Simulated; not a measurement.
**Hf/AlN/TaC: current against voltage**

Wanted: I(V) for Hf/AlN/TaC. The lower electrode is Hf hcp(0001), the upper one TaC rock salt(111); the barrier is AlN zinc blende(111) (whole bilayers). In the first transport cell, after relaxation, the nearest pair of electrode and barrier is Hf–N at 2.09 Å, along the normal, at the lower face and Ta–Al at 3.21 Å, at a slant, at the upper one. All share a net of side 3.2 Å, which strains the lower electrode by +0.0 %, the upper one by +1.0 % and the barrier by +2.9 %, against typed lattice constants near PBE's. The first steps treat the bulk electrodes alone.

Method: PBE DFT, plane waves, PAW files, in the first sound run; inputs show where later runs differ.

### 1. Set-up

It takes space group P6_3/mmc (No. 194, hexagonal). Conventional cell: a = 3.200 Å, b = 3.200 Å, c = 5.050 Å, α = 90.00°, β = 90.00°, γ = 120.00°. Hf has 12 Hf at 3.13 to 3.20 Å nearest.

### 2. Layer spacing of the electrode, 2 atoms, electrode Hf hcp(0001)

The electrode is held to the junction's net and relaxed along the normal; its spacing is used for the ideal lead layers.

Input file input.yaml:

```yaml
crystal:
  lattice:
    - [3.2, 0.0, 0.0]
    - [-1.6, 2.7712812921, 0.0]
    - [0.0, 0.0, 5.05]
  atoms:
    - { symbol: Hf, position: [0.0, 0.0, 0.0] }
    - { symbol: Hf, position: [0.3333333333, 0.6666666667, 0.5] }
kpoints:
  mp_grid: { grid: [12, 12, 6] }
scf:
  occupations: { method: fermi_dirac, width: 0.1 }
  max_iter: 150
hamiltonian:
  xc: pbe
relax:
  f_tol: 0.01
  max_steps: 40
  cell: { fix: [a, b, angles] }
```

Started as:

```console
$ dft run input.yaml --threads 4 --pin off --max-ram 16384MiB --backend cpu --events-out ev --progress --plain --runs-dir out
```

Numbers of over 12 decimals in the logs are rounded to 6 here.

The program printed:

```text
Engine: dft, aarch64-unknown-linux-gnu
Pseudopotentials: kind: paw
Pseudopotential: Hf, paw, valence charge 26, recommended cutoff 420 eV (normal), Hf.paw
Functional definition: PBE
  parameter kappa = 0.804
  parameter beta = 0.066725
  exchange = pbe_x(kappa = kappa, mu = beta*pi^2/3)
  correlation = pbe_c(beta = beta)
Crystal: 2 atoms, lattice volume = 44.784 Å³
Basis set: ecut = 420 eV, 881 PW (Γ), exchange–correlation on 48×48×72 points (8 copies of the dense FFT grid, shifted against one another)
Bands: 32, of which v1, the nominal top of the filled ones, is band 26 counted from 1 (25 counted from 0)
Symmetry: 24 space group operations
Space group: P63/mmc (ITA 194), of the structure as read, at distance tolerance 3.6e-5 Å
k-points: 76 of 864
Non-local potential: Hf, projectors of the file, l = 0: 3, l = 1: 2, l = 2: 2, l = 3: 3
PAW form: soft (Blöchl's): semilocal exchange-correlation on the pseudo side does not see the compensation charge
PAW one-centre angular grid: Hf, 590 points (default); XC on 64 Gauss nodes
Initial density: superposition of atomic densities (neutral atoms: chi_scale 0, normalization atom), corrected by the library's trained network
Initial wavefunctions: pseudopotential atomic-orbital guess
Functional: x = pbe(κ = 0.804, μ = 0.219515), c = pbe(β = 0.066725)
SCF iter   1: F=—  HF=-31442.749133 eV  |F-HF|=—  |Δ(HF+E_count)|=         —  Δρ=2.87e-3  dr2=1.78e-3  ethr=1.77e-3  ⟨swp⟩=4.4  Hψ=7972  notcnv=0
preconditioner: auto → Kerker (q_TF=auto, 2.797 Å⁻¹)  [metal: Δε(μ)=0.018 eV  Ē_g=17.571 eV  σ=0.100 eV  W_gap=0.04  n_scr=22 (ndim 8)  ℏωp=38.4 eV  f_vac=0.000  D(μ)=1.67/eV (n_scr^D=22)]
SCF iter   2: F=—  HF=-31442.749448 eV  |F-HF|=—  |Δ(HF+E_count)|=   3.15e-4  Δρ=1.81e-3  dr2=7.81e-4  ethr=3.42e-6  ⟨swp⟩=2.5  Hψ=4708  notcnv=0
SCF iter   3: F=—  HF=-31442.749669 eV  |F-HF|=—  |Δ(HF+E_count)|=   2.21e-4  Δρ=2.84e-4  dr2=3.23e-5  ethr=1.50e-6  ⟨swp⟩=3.0  Hψ=4403  notcnv=0
SCF iter   4: F=—  HF=-31442.749681 eV  |F-HF|=—  |Δ(HF+E_count)|=   1.18e-5  Δρ=1.54e-4  dr2=5.83e-6  ethr=6.21e-8  ⟨swp⟩=2.0  Hψ=4426  notcnv=0
SCF iter   5: F=—  HF=-31442.749679 eV  |F-HF|=—  |Δ(HF+E_count)|=   1.84e-6  Δρ=5.31e-5  dr2=6.90e-7  ethr=1.12e-8  ⟨swp⟩=2.1  Hψ=3829  notcnv=0
SCF iter   6: F=-31442.749679 eV  HF=-31442.749679 eV  |F-HF|=1.10e-8  |Δ(HF+E_count)|=   4.38e-7  Δρ=1.28e-5  dr2=3.77e-8  ethr=1.92e-10  ⟨swp⟩=5.3  Hψ=10578  notcnv=0
SCF 1 converged in 6 iterations: F = -31442.749679 eV  dr2 = 3.77e-8
  greatest PAW one-centre occupation: 0.998 electrons in one spin orbital (limit 2), on the Hf atom at site 1 (counted from 0), in its partial waves of l = 0
relax step   1: F+E_penalty+E_count = -31442.74967924 eV  Δ(F+E_penalty+E_count) = +0.000e0 eV  max|allowed force component| = 9.252e-17 eV/Å  Δτ_max = 0.0000 Å  P = +0.786 GPa  Ω = 44.784 Å³  fix = [a, b, alpha, beta, gamma]  reactions: a +0.630, b +0.630 GPa  (6 SCF iters, dr2 threshold 1.00e-7 eV, accepted)
Crystal: 2 atoms, lattice volume = 45.238 Å³
Initial density: handed on by an earlier stage of this run
Initial wavefunctions: those handed on with the density
iter 1 solved again at ethr=5.20e-8 eV; its pass at ethr=3.10e-3 eV (dr2=2.70e-5 eV) is discarded
SCF iter   1: F=—  HF=-31442.749828 eV  |F-HF|=—  |Δ(HF+E_count)|=         —  Δρ=4.53e-4  dr2=4.17e-5  ethr=5.20e-8  ⟨swp⟩=3.0  Hψ=13024  notcnv=0
preconditioner: auto → Kerker (q_TF=auto, 2.792 Å⁻¹)  [metal: Δε(μ)=0.026 eV  Ē_g=17.573 eV  σ=0.100 eV  W_gap=0.07  n_scr=22 (ndim 8)  ℏωp=38.2 eV  f_vac=0.000  D(μ)=1.68/eV (n_scr^D=22)]
SCF iter   2: F=—  HF=-31442.749853 eV  |F-HF|=—  |Δ(HF+E_count)|=   2.49e-5  Δρ=2.52e-4  dr2=1.63e-5  ethr=5.20e-8  ⟨swp⟩=2.0  Hψ=4368  notcnv=0
SCF iter   3: F=—  HF=-31442.749853 eV  |F-HF|=—  |Δ(HF+E_count)|=   7.51e-8  Δρ=9.55e-5  dr2=3.56e-6  ethr=3.13e-8  ⟨swp⟩=2.0  Hψ=3616  notcnv=0
SCF iter   4: F=—  HF=-31442.749852 eV  |F-HF|=—  |Δ(HF+E_count)|=   1.29e-6  Δρ=4.03e-5  dr2=5.27e-7  ethr=6.84e-9  ⟨swp⟩=2.0  Hψ=4415  notcnv=0
SCF iter   5: F=-31442.749851 eV  HF=-31442.749851 eV  |F-HF|=2.09e-8  |Δ(HF+E_count)|=   2.31e-7  Δρ=6.72e-6  dr2=1.98e-8  ethr=3.85e-10  ⟨swp⟩=4.6  Hψ=9302  notcnv=0
SCF 2 converged in 5 iterations: F = -31442.749851 eV  dr2 = 1.98e-8
relax step   2: F+E_penalty+E_count = -31442.74985133 eV  Δ(F+E_penalty+E_count) = -1.721e-4 eV  max|allowed force component| = 3.024e-16 eV/Å  Δτ_max = 0.0000 Å  P = -0.328 GPa  Ω = 45.238 Å³  energy of the carried Pulay correction = -1.263e-4 eV  fix = [a, b, alpha, beta, gamma]  reactions: a -0.056, b -0.056 GPa  (5 SCF iters, dr2 threshold 2.00e-7 eV, accepted)
Crystal: 2 atoms, lattice volume = 45.037 Å³
iter 1 solved again at ethr=7.84e-9 eV; its pass at ethr=3.10e-3 eV (dr2=4.08e-6 eV) is discarded
SCF iter   1: F=—  HF=-31442.750436 eV  |F-HF|=—  |Δ(HF+E_count)|=         —  Δρ=2.01e-4  dr2=8.14e-6  ethr=7.84e-9  ⟨swp⟩=3.1  Hψ=12939  notcnv=0
preconditioner: auto → Kerker (q_TF=auto, 2.794 Å⁻¹)  [metal: Δε(μ)=0.005 eV  Ē_g=17.571 eV  σ=0.100 eV  W_gap=0.01  n_scr=22 (ndim 8)  ℏωp=38.3 eV  f_vac=0.000  D(μ)=1.68/eV (n_scr^D=22)]
SCF iter   2: F=—  HF=-31442.750464 eV  |F-HF|=—  |Δ(HF+E_count)|=   2.85e-5  Δρ=1.13e-4  dr2=3.21e-6  ethr=7.84e-9  ⟨swp⟩=2.0  Hψ=4403  notcnv=0
SCF iter   3: F=—  HF=-31442.750465 eV  |F-HF|=—  |Δ(HF+E_count)|=   1.00e-7  Δρ=4.41e-5  dr2=7.31e-7  ethr=6.17e-9  ⟨swp⟩=2.0  Hψ=3580  notcnv=0
SCF iter   4: F=-31442.750464 eV  HF=-31442.750464 eV  |F-HF|=7.20e-8  |Δ(HF+E_count)|=   2.14e-7  Δρ=1.82e-5  dr2=1.01e-7  ethr=3.85e-10  ⟨swp⟩=3.3  Hψ=10914  notcnv=0
SCF 3 converged in 4 iterations: F = -31442.750464 eV  dr2 = 1.01e-7
relax step   3: F+E_penalty+E_count = -31442.75046423 eV  Δ(F+E_penalty+E_count) = -6.129e-4 eV  max|allowed force component| = 3.140e-16 eV/Å  Δτ_max = 0.0000 Å  P = +0.157 GPa  Ω = 45.037 Å³  energy of the carried Pulay correction = -7.058e-5 eV  fix = [a, b, alpha, beta, gamma]  reactions: a +0.242, b +0.242 GPa  (4 SCF iters, dr2 threshold 2.00e-7 eV, accepted)
Initial wavefunctions: pseudopotential atomic-orbital guess (no wavefunctions were taken with the density)
iter 1 solved again at ethr=3.30e-9 eV; its pass at ethr=3.10e-3 eV (dr2=1.72e-6 eV) is discarded
SCF iter   1: F=—  HF=-31442.750504 eV  |F-HF|=—  |Δ(HF+E_count)|=         —  Δρ=1.98e-5  dr2=1.04e-7  ethr=3.30e-9  ⟨swp⟩=4.1  Hψ=16651  notcnv=0
preconditioner: auto → Kerker (q_TF=auto, 2.794 Å⁻¹)  [metal: Δε(μ)=0.005 eV  Ē_g=17.574 eV  σ=0.100 eV  W_gap=0.01  n_scr=22 (ndim 8)  ℏωp=38.3 eV  f_vac=0.000  D(μ)=1.68/eV (n_scr^D=22)]
SCF iter   2: F=—  HF=-31442.750534 eV  |F-HF|=—  |Δ(HF+E_count)|=   2.99e-5  Δρ=1.29e-5  dr2=5.53e-8  ethr=1.99e-10  ⟨swp⟩=2.1  Hψ=3772  notcnv=0
SCF iter   3: F=—  HF=-31442.750534 eV  |F-HF|=—  |Δ(HF+E_count)|=   9.21e-9  Δρ=4.68e-6  dr2=9.92e-9  ethr=1.06e-10  ⟨swp⟩=2.0  Hψ=4414  notcnv=0
SCF iter   4: F=—  HF=-31442.750534 eV  |F-HF|=—  |Δ(HF+E_count)|=   1.68e-9  Δρ=1.97e-6  dr2=1.82e-9  ethr=1.91e-11  ⟨swp⟩=2.0  Hψ=4404  notcnv=0
SCF iter   5: F=—  HF=-31442.750534 eV  |F-HF|=—  |Δ(HF+E_count)|=  3.67e-10  Δρ=4.01e-7  dr2=1.03e-10  ethr=3.51e-12  ⟨swp⟩=2.1  Hψ=3846  notcnv=0
SCF iter   6: F=-31442.750534 eV  HF=-31442.750534 eV  |F-HF|=7.28e-12  |Δ(HF+E_count)|=  1.46e-11  Δρ=1.01e-7  dr2=5.14e-12  ethr=1.00e-12  ⟨swp⟩=6.6  Hψ=12253  notcnv=0
SCF 4 converged in 6 iterations: F = -31442.750534 eV  dr2 = 5.14e-12
relax step   4: F+E_penalty+E_count = -31442.75053402 eV  Δ(F+E_penalty+E_count) = -6.979e-5 eV  max|allowed force component| = 3.140e-16 eV/Å  Δτ_max = 0.0000 Å  P = +0.158 GPa  Ω = 45.037 Å³  fix = [a, b, alpha, beta, gamma]  reactions: a +0.242, b +0.242 GPa  stress off target by 1.15e-2 GPa on what of the cell is left free  SCF on the basis re-selected at this cell (its energy is not comparable with the rows above)  (6 SCF iters)
basis re-selected at this cell: Δ(F+E_penalty+E_count) = -6.979e-5 eV, ΔP = +0.000 GPa vs the last step (what re-selecting the basis moved, of the pressure what is left beyond the Pulay correction that the steps carried, after the strain that the cell walked since its last selection, with what the two solves' SCF thresholds leave and, on support functions, any second-order correction that the steps lacked; it is no m [...]
SCF converged after 6 iterations
Free energy (F): -31442.750534 eV
Harris-Foulkes:  -31442.750534 eV  (|F-HF|=7.28e-12)
Internal energy: -31442.693174 eV  (E = F + TS)
E sigma→0 (E₀):  -31442.721854 eV
Entropy (-TS):   -0.057360 eV (-28.680 meV/atom)
Fermi energy:    19.748150 eV
--- Per-component energies (eV) ---
  E_band       = 64.522439
  E_kinetic    = 848.030164
  E_local      = -10177.103740  (includes V_loc(G=0)·N_el)
  E_nonlocal   = -2488.740520
  E_hartree    = 4785.324375
  E_xc         = -600.155202
  E_vxc        = -532.288774  (∫ρ·V_xc dr)
  E_paw        = -13855.542148  (= ΣΔE_a)
  E_vpaw       = 2843.976459  (= ΣTr[D̂ρ^β])
  E_aug_tail   = -0.000002  (compensation charges beyond the density's cutoff)
  E_ewald      = -9954.506100
  E_smearing   = -0.057360  (= −TS)
  E_closure    = -0.000000  (closes the sum)
  Σ components = -31442.750534   (vs F -31442.750534, Δ=0.00e0)
--- Forces (eV/Å), atoms counted from 1 ---
  atom   1  Hf     0.00000000     0.00000000    -0.00000000
  atom   2  Hf     0.00000000    -0.00000000     0.00000000
  max |Σ_I F_I| component: 5.55e-17 eV/Å
--- Stress (GPa, compression-positive) ---
        0.242499       0.000000       0.000000
        0.000000       0.242499       0.000000
        0.000000       0.000000      -0.011534
  P = ⅓ Tr σ = 0.1578 GPa (1.578 kbar)
--- Relaxed structure (3 steps of the walk, 3 accepted, 1 SCFs on fresh bases) ---
  F+E_penalty+E_count = -31442.75053402 eV   max|allowed force component| = 3.140e-16 eV/Å   (the final SCF, on the basis selected at the relaxed cell)
  cell:  # Å, volume = 45.0373 Å³
    - [3.200000, 0, 0]
    - [-1.600000, 2.771281, 0]
    - [0, 0, 5.078579]
  atoms:
    - { symbol: Hf, position: [9.251858539620026e-18, -5.0885221963063406e-17, 0] }
    - { symbol: Hf, position: [0.333333, 0.666667, 0.500000] }
```

Run time: 6.2 s. Hardware: 4 threads of Arm Neoverse V1, shared host; peak memory 0.4 GiB; 22 s of CPU time.

Step by step:

| step | energy less that of the first step (eV) | largest force component (eV/Å) | pressure (GPa) | volume (Å³) |
| --- | --- | --- | --- | --- |
| 1 | 0.0000 | 0.0000 | 0.79 | 44.78 |
| 2 | -0.0002 | 0.0000 | -0.33 | 45.24 |
| 3 | -0.0008 | 0.0000 | 0.16 | 45.04 |
| 4* | -0.0009 | 0.0000 | 0.16 | 45.04 |

Relaxation steps marked * repeat the geometry before them on a plane-wave basis chosen anew for their cell, so energy and pressure can jump there.

Forces are held to the 24 operations that the run works with; a distortion that breaks them can't arise in this run.

| conventional cell, symmetrised | before | after | change |
| --- | --- | --- | --- |
| a (Å) | 3.200 | 3.200 | -0.0 % |
| b (Å) | 3.200 | 3.200 | -0.0 % |
| c (Å) | 5.050 | 5.079 | +0.6 % |
| volume (Å³/atom) | 22.39 | 22.52 | +0.6 % |

The relaxed structure:

```xyz
2
Lattice="3.2000 0.0000 0.0000 -1.6000 2.7713 0.0000 0.0000 0.0000 5.0786" Properties=species:S:1:pos:R:3 pbc="T T T"
Hf    0.0000    0.0000    0.0000
Hf    0.0000    1.8475    2.5393
```

This step gave:

- free energy: -31442.7505 eV
- Fermi energy: 19.75 eV
- pressure: 0.1578 GPa

### 3. The strained electrode, 6 atoms, electrode TaC rock salt(111)

System of this step: TaC. The structure is trigonal, space group R-3m (No. 166). The conventional cell has a = 3.200 Å, b = 3.200 Å, c = 7.704 Å, α = 90.00°, β = 90.00°, γ = 120.00°. Nearest to Ta lie 6 C at 2.25 Å. C has 6 Ta at 2.25 Å nearest. Farther neighbours are not listed.

The electrode is held to the junction's net and relaxed along the normal; its spacing is used for the ideal lead layers.

input.yaml, the sections that differ from step 2:

```yaml
crystal:
  lattice:
    - [3.2, 0.0, 0.0]
    - [-1.6, 2.7712812921, 0.0]
    - [0.0, 0.0, 7.7044419266]
  atoms:
    - { symbol: Ta, position: [0.0, 0.0, 0.0] }
    - { symbol: C, position: [0.3333333333, 0.6666666667, 0.1666666667] }
    - { symbol: Ta, position: [0.6666666667, 0.3333333333, 0.3333333333] }
    - { symbol: C, position: [0.0, 0.0, 0.5] }
    - { symbol: Ta, position: [0.3333333333, 0.6666666667, 0.6666666667] }
    - { symbol: C, position: [0.6666666667, 0.3333333333, 0.8333333333] }
kpoints:
  mp_grid: { grid: [12, 12, 4] }
# scf, hamiltonian, relax: as in step 2
```

The program printed:

```text
[...]
Crystal: 6 atoms, lattice volume = 68.324 Å³
Basis set: ecut = 420 eV, 1345 PW (Γ), exchange–correlation on 48×48×108 points (8 copies of the dense FFT grid, shifted against one another)
Bands: 32, of which v1, the nominal top of the filled ones, is band 26 counted from 1 (25 counted from 0)
Symmetry: 36 space group operations
[...]
k-points: 69 of 576
[...]
SCF iter   1: F=—  HF=-30553.162488 eV  |F-HF|=—  |Δ(HF+E_count)|=         —  Δρ=2.14e-3  dr2=2.95e-3  ethr=1.77e-3  ⟨swp⟩=5.2  Hψ=9001  notcnv=0
[...]
SCF iter   6: F=-30553.162125 eV  HF=-30553.162125 eV  |F-HF|=4.07e-9  |Δ(HF+E_count)|=   4.79e-9  Δρ=4.13e-6  dr2=7.40e-9  ethr=1.88e-10  ⟨swp⟩=2.4  Hψ=6910  notcnv=0
SCF 1 converged in 6 iterations: F = -30553.162125 eV  dr2 = 7.40e-9
[...]
relax step   1: F+E_penalty+E_count = -30553.16212521 eV  Δ(F+E_penalty+E_count) = +0.000e0 eV  max|allowed force component| = 2.982e-26 eV/Å  Δτ_max = 0.0000 Å  P = -4.958 GPa  Ω = 68.324 Å³  fix = [a, b, alpha, beta, gamma]  reactions: a -6.978, b -6.978 GPa  (6 SCF iters, dr2 threshold 1.00e-7 eV, accepted)
Crystal: 6 atoms, lattice volume = 68.070 Å³
[...]
SCF iter   4: F=-30553.162406 eV  HF=-30553.162406 eV  |F-HF|=3.01e-9  |Δ(HF+E_count)|=   9.47e-7  Δρ=1.12e-5  dr2=6.37e-8  ethr=1.18e-9  ⟨swp⟩=4.9  Hψ=8078  notcnv=0
SCF 2 converged in 4 iterations: F = -30553.162406 eV  dr2 = 6.37e-8
relax step   2: F+E_penalty+E_count = -30553.16240577 eV  Δ(F+E_penalty+E_count) = -2.806e-4 eV  max|allowed force component| = 3.996e-26 eV/Å  Δτ_max = 0.0000 Å  P = -3.807 GPa  Ω = 68.070 Å³  energy of the carried Pulay correction = +4.557e-4 eV  fix = [a, b, alpha, beta, gamma]  (4 SCF iters, dr2 threshold 6.00e-7 eV, rejected (line search))
Crystal: 6 atoms, lattice volume = 68.211 Å³
[...]
SCF iter   6: F=-30553.162652 eV  HF=-30553.162652 eV  |F-HF|=1.09e-11  |Δ(HF+E_count)|=  1.82e-11  Δρ=2.21e-7  dr2=2.75e-11  ethr=1.00e-12  ⟨swp⟩=5.0  Hψ=7856  notcnv=0
SCF 3 converged in 6 iterations: F = -30553.162652 eV  dr2 = 2.75e-11
relax step   3: F+E_penalty+E_count = -30553.16265223 eV  Δ(F+E_penalty+E_count) = -5.270e-4 eV  max|allowed force component| = 4.570e-27 eV/Å  Δτ_max = 0.0000 Å  P = -4.449 GPa  Ω = 68.211 Å³  energy of the carried Pulay correction = +2.026e-4 eV  fix = [a, b, alpha, beta, gamma]  reactions: a -6.671, b -6.671 GPa  (6 SCF iters, accepted)
[...]
SCF iter   4: F=-30553.162403 eV  HF=-30553.162403 eV  |F-HF|=2.91e-11  |Δ(HF+E_count)|=  1.49e-10  Δρ=9.93e-8  dr2=3.68e-12  ethr=1.00e-12  ⟨swp⟩=4.0  Hψ=6997  notcnv=0
SCF 4 converged in 4 iterations: F = -30553.162403 eV  dr2 = 3.68e-12
relax step   4: F+E_penalty+E_count = -30553.16240273 eV  Δ(F+E_penalty+E_count) = +2.495e-4 eV  max|allowed force component| = 3.507e-27 eV/Å  Δτ_max = 0.0000 Å  P = -4.452 GPa  Ω = 68.211 Å³  fix = [a, b, alpha, beta, gamma]  reactions: a -6.673, b -6.673 GPa  stress off target by 1.18e-2 GPa on what of the cell is left free  SCF on the basis re-selected at this cell (its energy is not comparable with the rows above)  (4 SCF iters)
basis re-selected at this cell: Δ(F+E_penalty+E_count) = +2.495e-4 eV, ΔP = -0.004 GPa vs the last step (what re-selecting the basis moved, of the pressure what is left beyond the Pulay correction that the steps carried, after the strain that the cell walked since its last selection, with what the two solves' SCF thresholds leave and, on support functions, any second-order correction that the steps lacked; it is no m [...]
SCF converged after 4 iterations
Free energy (F): -30553.162403 eV
[...]
Internal energy: -30553.103666 eV  (E = F + TS)
E sigma→0 (E₀):  -30553.133034 eV
Entropy (-TS):   -0.058737 eV (-9.790 meV/atom)
Fermi energy:    19.422794 eV
[...]
--- Stress (GPa, compression-positive) ---
       -6.672620      -0.000000       0.000000
        0.000000      -6.672620      -0.000000
        0.000000      -0.000000      -0.011800
  P = ⅓ Tr σ = -4.4523 GPa (-44.523 kbar)
--- Relaxed structure (3 steps of the walk, 2 accepted, 1 SCFs on fresh bases) ---
[...]
cell:  # Å, volume = 68.2110 Å³
    - [3.200000, 0, 0]
    - [-1.600000, 2.771281, 0]
    - [0, 0, 7.691726]
  atoms:
    - { symbol: Ta, position: [0, 0, 0] }
    - { symbol: C, position: [0.333333, 0.666667, 0.166667] }
    - { symbol: Ta, position: [0.666667, 0.333333, 0.333333] }
    - { symbol: C, position: [0, 0, 0.5] }
    - { symbol: Ta, position: [0.333333, 0.666667, 0.666667] }
    - { symbol: C, position: [0.666667, 0.333333, 0.833333] }
```

Wall time 7.2 s (4 threads); peak memory 0.45 GiB.

Step by step:

| step | energy less that of the first step (eV) | largest force component (eV/Å) | pressure (GPa) | volume (Å³) |
| --- | --- | --- | --- | --- |
| 1 | 0.0000 | 0.0000 | -4.96 | 68.32 |
| 2 | -0.0003 | 0.0000 | -3.81 | 68.07 |
| 3 | -0.0005 | 0.0000 | -4.45 | 68.21 |
| 4* | -0.0003 | 0.0000 | -4.45 | 68.21 |

Relaxation steps marked * repeat the geometry before them on a plane-wave basis chosen anew for their cell, so energy and pressure can jump there. Relaxation step 2 was tried and not accepted.

Forces are held to the 36 operations that the run works with; a distortion that breaks them can't arise in this run.

| conventional cell, symmetrised | before | after | change |
| --- | --- | --- | --- |
| a (Å) | 3.200 | 3.200 | -0.0 % |
| b (Å) | 3.200 | 3.200 | -0.0 % |
| c (Å) | 7.704 | 7.692 | -0.2 % |
| volume (Å³/atom) | 11.39 | 11.37 | -0.2 % |

The relaxed structure:

```xyz
6
Lattice="3.2000 0.0000 0.0000 -1.6000 2.7713 0.0000 0.0000 0.0000 7.6917" Properties=species:S:1:pos:R:3 pbc="T T T"
Ta    0.0000    0.0000    0.0000
C     0.0000    1.8475    1.2820
Ta    1.6000    0.9238    2.5639
C     0.0000    0.0000    3.8459
Ta    0.0000    1.8475    5.1278
C     1.6000    0.9238    6.4098
```

This step gave:

```
free energy  : -30553.1624 eV
Fermi energy : 19.42 eV
pressure     : -4.452 GPa
```

[end of part 1 of 4]

[Logs are printed without paths, hosts, clocks, repeated set-up lines and the standing remarks that a program may print on its own settings, such as how far it seeks lower states.]

[Hosts, paths, dates, database ids (printed as entryN), source tags and the programs' standing remarks are cut or masked in the printed files.]
